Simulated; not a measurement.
# Lattice dynamics of RbH (model cell, started as zinc blende), part 2 of 3

Task: relax RbH (model cell, started as zinc blende), then find its harmonic phonons.

DFT PBE, scalar-relativistic, plane waves, PAW; PAW set soft_1.

So far. Step 3 (Bringing the structure to rest): Little changed from the start: no atom moved by 0.005 Å and no cell edge by 0.1 %. The relaxed cell has a = 6.589 Å (conventional setting).

The structure was built from a prototype and need not be the compound's stable phase.

## 4. Tight relaxation

Phonons need a cell at rest on their own settings, so the relaxation is repeated with tight tolerances on forces and stress, using the mesh and the filling of the phonon run that follows.

Contents of input.yaml:

```yaml
crystal:
  lattice:
    - [0.0, 3.2942885627, 3.2942885627]
    - [3.2942885627, 0.0, 3.2942885627]
    - [3.2942885627, 3.2942885627, 0.0]
  atoms:
    - { symbol: Rb, position: [0.0, 0.0, 0.0] }
    - { symbol: H, position: [0.25, 0.25, 0.25] }
kpoints:
  mp_grid: { grid: [8, 8, 8] }
hamiltonian:
  xc: pbe
  pseudopotentials: { kind: paw, paw: { folder: soft_1 } }
scf:
  occupations: { method: fixed }
output:
  forces: true
  stress: true
  eigenvalues: true
relax:
  adjacent_minimum: "off"
  f_tol: 0.001
  max_steps: 60
  cell: { stress_tol: 0.01 }
```

On the command line:

```bash
dft run input.yaml --threads 4 --pin off --max-ram 10240MiB --backend cpu --events-out ev --progress --plain --runs-dir out
```

Numbers of over 12 decimals in the logs are rounded to 6 here.

The program printed:

```text
[...]
Crystal: 2 atoms, lattice volume = 71.501 Å³
Basis set: ecut = 420 eV, 1411 PW (Γ), exchange–correlation on 64×64×64 points (8 copies of the dense FFT grid, shifted against one another)
Bands: 9, of which v1, the nominal top of the filled ones, is band 5 counted from 1 (4 counted from 0)
Symmetry: 24 space group operations
[...]
k-points: 29 of 512 (time reversal used)
[...]
0.000000       0.000000       0.000512
  P = ⅓ Tr σ = 0.0005 GPa (0.005 kbar)
--- Band table (eV; the first three rows and the last of 29) ---
[...]
--- Relaxed structure (3 steps of the walk, 3 accepted, 1 SCFs on fresh bases) ---
[...]
cell:  # Å, volume = 71.6828 Å³
    - [0, 3.297071, 3.297071]
    - [3.297071, 0, 3.297071]
    - [3.297071, 3.297071, 0]
  atoms:
    - { symbol: Rb, position: [0, 0, 0] }
    - { symbol: H, position: [0.25, 0.25, 0.25] }
[key lines of the parts left out:]
SCF converged after 4 iterations
Free energy (F): -3283.439591 eV
Fermi energy:    0.731814 eV
```

It took 2.2 s on 4 threads of Intel Xeon Platinum 8488C (Sapphire Rapids), shared host; peak memory 0.48 GiB; 7.8 s of CPU time.

Little changed from the start: no atom moved by 0.005 Å and no cell edge by 0.1 %.

Numbers from this step:

| Quantity | Value |
| --- | --- |
| pressure | 5.12e-4 GPa |
| gap on the k-mesh | 3.400 eV |
| volume per atom | 35.84 Å³ |

The forces vanish by symmetry and the pressure is 0.001 GPa, within the tolerances set. The cell now holds 35.84 Å³/atom.

## 5. Zone-centre response

The zone centre comes first: it holds the modes that light can see, as far as symmetry allows. The response to a homogeneous field gives the Born charges and the dielectric tensor, and its change with displacement the Raman tensors.

input.yaml, the sections that differ from step 4:

```yaml
crystal:
  lattice:
    - [0.0, 3.2970714613, 3.2970714613]
    - [3.2970714613, 0.0, 3.2970714613]
    - [3.2970714613, 3.2970714613, 0.0]
  atoms:
    - { symbol: Rb, position: [0.0, 0.0, 0.0] }
    - { symbol: H, position: [0.25, 0.25, 0.25] }
output:
  eigenvalues: true
phonons:
  method: dfpt
  dielectric: true
  rigid_motions: translations
  raman: true
# kpoints, hamiltonian, scf: as in step 4
# relax: removed
```

The program printed:

```text
[...]
Crystal: 2 atoms, lattice volume = 71.683 Å³
Basis set: ecut = 420 eV, 1411 PW (Γ), exchange–correlation on 64×64×64 points (8 copies of the dense FFT grid, shifted against one another)
Bands: 9, of which v1, the nominal top of the filled ones, is band 5 counted from 1 (4 counted from 0)
Symmetry: 24 space group operations
k-points: 95 of 512 (irreducible under 4 space group operations, time reversal used)
[...]
SCF iter   1: F=—  HF=-3284.047138 eV  |F-HF|=—  |Δ(HF+E_count)|=         —  Δρ=3.93e-2  dr2=1.87e0  ethr=3.10e-3  ⟨swp⟩=5.2  Hψ=5429  notcnv=0  defer=174
[...]
SCF iter   8: F=-3283.439591 eV  HF=-3283.439591 eV  |F-HF|=8.64e-12  |Δ(HF+E_count)|=  3.01e-10  Δρ=1.04e-7  dr2=7.60e-12  ethr=1.00e-12  ⟨swp⟩=11.7  Hψ=6504  notcnv=0
SCF 1 converged in 8 iterations: F = -3283.439591 eV  dr2 = 7.60e-12
[...]
DFPT response loops at Γ: preconditioner auto → none (the input reference at scf.mixing.eps_inf says where Resta's filter doesn't serve); β = 0.50; Broyden in place of MSR1
── the response to a field inside a basis, on 8×8×8 k-points: an SCF that follows is theirs, and a resumed run solves both again ──
Bands: 6, of which v1, the nominal top of the filled ones, is band 5 counted from 1 (4 counted from 0)
k-points: 60 of 512 (irreducible under 6 space group operations, time reversal used)
[...]
Eigensolver: Dense (60 Hₖ)
SCF iter   1: F=—  HF=-3283.439353 eV  |F-HF|=—  |Δ(HF+E_count)|=         —  Δρ=1.15e-4  dr2=1.62e-6  ethr=1.00e-1
[...]
SCF iter   4: F=-3283.439357 eV  HF=-3283.439357 eV  |F-HF|=8.73e-11  |Δ(HF+E_count)|=   7.02e-9  Δρ=4.38e-7  dr2=8.42e-11  ethr=8.58e-11
SCF 1 converged in 4 iterations: F = -3283.439357 eV  dr2 = 8.42e-11
[...]
SCF converged after 8 iterations
Free energy (F): -3283.439591 eV
[...]
Internal energy: -3283.439591 eV  (E = F + TS)
E sigma→0 (E₀):  -3283.439591 eV
Fermi energy:    0.731814 eV
[...]
--- Band table (eV; the first three rows and the last of 95) ---
[...]
--- Phonons (Γ-DFPT): 2 representative perturbations + reference, on 95 of 512 k-points (Σ response iterations 7) ---
  k mesh reduced under 4 symmetry operations, with k and −k counted as one. Each operation leaves every solved perturbation unchanged. A smaller set is not considered because the run solves the response to a homogeneous field
  ASR residual: 2.509e-4 → 0.000e0 eV/Å²; symmetrization residual: 1.700e-7 eV/Å²
  ASR residual per site (eV/Å²): 2.51e-4 4.18e-5
  Γ frequencies (cm⁻¹): 0.00 0.00 0.00 477.84 477.84 477.84
  ε∞ (high-frequency dielectric tensor):
        2.373460     0.000000    -0.000000
       -0.000000     2.373460    -0.000000
        0.000000     0.000000     2.373460
  ε⁰ (static dielectric tensor: ions relaxed, cell fixed):
        5.150905    -0.000000    -0.000000
       -0.000000     5.150905    -0.000000
       -0.000000    -0.000000     5.150905
  ε⁰ − ε∞ (ionic part):
        2.777445    -0.000000    -0.000000
       -0.000000     2.777445    -0.000000
       -0.000000    -0.000000     2.777445
  softest optical mode at Γ: 477.84 cm⁻¹; the repairs (sum rule, projections) moved no ω² at Γ by more than (3.40 cm⁻¹)²
  Born effective charges Z* (e; rows j = field, columns β = displacement):
    site 0:
         0.95937    0.00000   -0.00000
        -0.00000    0.95937   -0.00000
        -0.00000   -0.00000    0.95937
    site 1:
        -0.95937   -0.00000    0.00000
         0.00000   -0.95937    0.00000
         0.00000    0.00000   -0.95937
  Z* charge neutrality: 3.842e-5 e pre-enforcement
  k-mesh period / interband length: 37.3 Å / 1.08 Å = 34.66 at k = (0.0000, 0.0000, -0.5000), direct gap 3.916 eV — 14 or more, which is no proof of convergence
  Raman tensors (in the event stream and the table raman_tensors.tsv): an entry may err by 3.3e-3 Å², one of the second-order susceptibility by 3.6e-2 pm/V (basis, points and sum rule); their sum over the sites missed zero by 2.030e-5 Å² ahead of its enforcement
  optical modes at Γ without the LO–TO term, one row a degenerate level:
      ω (cm⁻¹)  modes    IR ((D/Å)²/amu)  static Raman (Å⁴/amu)  depolarisation
        477.84      3            63.9422                27.5175           0.750
  optical modes at Γ + LO–TO along q̂ = [1.0000, 0.0000, 0.0000]:
      ω (cm⁻¹)  modes    IR ((D/Å)²/amu)  static Raman (Å⁴/amu)  depolarisation
        477.84      2            42.6281                18.3450           0.750
        703.94      1            21.3141                 0.7166           0.750
  optical modes at Γ + LO–TO along q̂ = [0.0000, 1.0000, 0.0000]:
      ω (cm⁻¹)  modes    IR ((D/Å)²/amu)  static Raman (Å⁴/amu)  depolarisation
        477.84      2            42.6281                18.3450           0.750
        703.94      1            21.3141                 0.7166           0.750
  optical modes at Γ + LO–TO along q̂ = [0.0000, 0.0000, 1.0000]:
      ω (cm⁻¹)  modes    IR ((D/Å)²/amu)  static Raman (Å⁴/amu)  depolarisation
        477.84      2            42.6281                18.3450           0.750
        703.94      1            21.3141                 0.7166           0.750
```

Wall time 22 s (4 threads); peak memory 0.77 GiB.

The column dr2 measures how far the density is from self-consistency, as an energy; F and HF (Harris–Foulkes) agree once it is small.

This step gave:

```yaml
sum_rule_residual_before_enforcement: 2.51e-4 eV/Å²
miss_of_the_charge_sum_rule: 3.84e-5 e
point_group: -43m
highest_optical_mode_at_the_zone_centre_no_lo_to_term: 477.8 cm⁻¹
lowest_optical_zone_centre_mode: 477.8 cm⁻¹
mean_high_frequency_dielectric_constant: 2.373
largest_born_charge_third_of_the_trace: 0.9594 e
mean_static_dielectric_constant: 5.151
top_of_the_zone_centre_spectrum_with_the_field: 703.9 cm⁻¹
```

Without the LO-TO term. Patterns of degenerate modes are one choice out of their space. The modes at Γ (shares of kinetic energy by element, %):

```
mode  frequency (cm⁻¹)  symmetry  Rb %  H %
   1               0.0  acoustic    99    1
   2               0.0  acoustic    99    1
   3               0.0  acoustic    99    1
   4             477.8        T2     1   99
   5             477.8        T2     1   99
   6             477.8        T2     1   99
```

Displacements in mode 5 (477.8 cm⁻¹), the largest set to 1:
```
Rb1  0.00 -0.01  0.00
H2   0.00  1.00  0.00
```

Optical modes at the zone centre, without and with the macroscopic field of the longitudinal modes; each column is sorted by frequency, so a row need not hold one and the same mode. Modes with and without the field, by row:

```
rank among optical modes  no field (cm⁻¹)  q along (1, 0, 0) (cm⁻¹)
                       1            477.8                     477.8
                       2            477.8                     477.8
                       3            477.8                     703.9
```

Born charge (rows field, columns displacement) (e), principal values of the symmetric part by kind of site:

```csv
atom,atoms with these values,low,middle,high,mean
Rb1,1,0.9594,0.9594,0.9594,0.9594
H2,1,-0.9594,-0.9594,-0.9594,-0.9594
```

In full for H2:

```
-0.9594  0.0000  0.0000
 0.0000 -0.9594  0.0000
 0.0000  0.0000 -0.9594
```

High-frequency dielectric tensor:

```
2.37 0.00 0.00
0.00 2.37 0.00
0.00 0.00 2.37
```

Static dielectric tensor (ions relaxed, fixed cell):

```
5.15 0.00 0.00
0.00 5.15 0.00
0.00 0.00 5.15
```

Transverse modes. Lines of the infrared spectrum (strongest = 100):

```csv
position (cm⁻¹),label,relative intensity
478,T2,100
```

Activity x (w_L - w)^4 (n + 1)/w, 532 nm, 300 K; modes without the macroscopic field alone. Lines of the Raman spectrum (strongest = 100):

```
position (cm⁻¹)  label  relative intensity
            478     T2                 100
```

Static second-order susceptibility (pm/V), twice the coefficient d of second-harmonic generation. Second order susceptibility, by row:

```csv
field along,xx,yy,zz,yz,xz,xy
x,0,0,0,7.25,0,0
y,0,0,0,0,7.25,0
z,0,0,0,0,0,7.25
```

Before it was imposed, the acoustic sum rule was missed by 2.5e-4 eV/Å² and the charge sum rule by 3.8e-5 e. Small misses are needed for a sound result but don't prove that mesh and cutoff are converged. The lowest optical mode is real, 478 cm⁻¹.

(Continued in part 3 of 3.)

[Logs are printed without paths, hosts, clocks, repeated set-up lines and the standing remarks that a program may print on its own settings, such as how far it seeks lower states.]

[Hosts, paths, dates, database ids (printed as entryN), source tags and the programs' standing remarks are cut or masked in the printed files.]
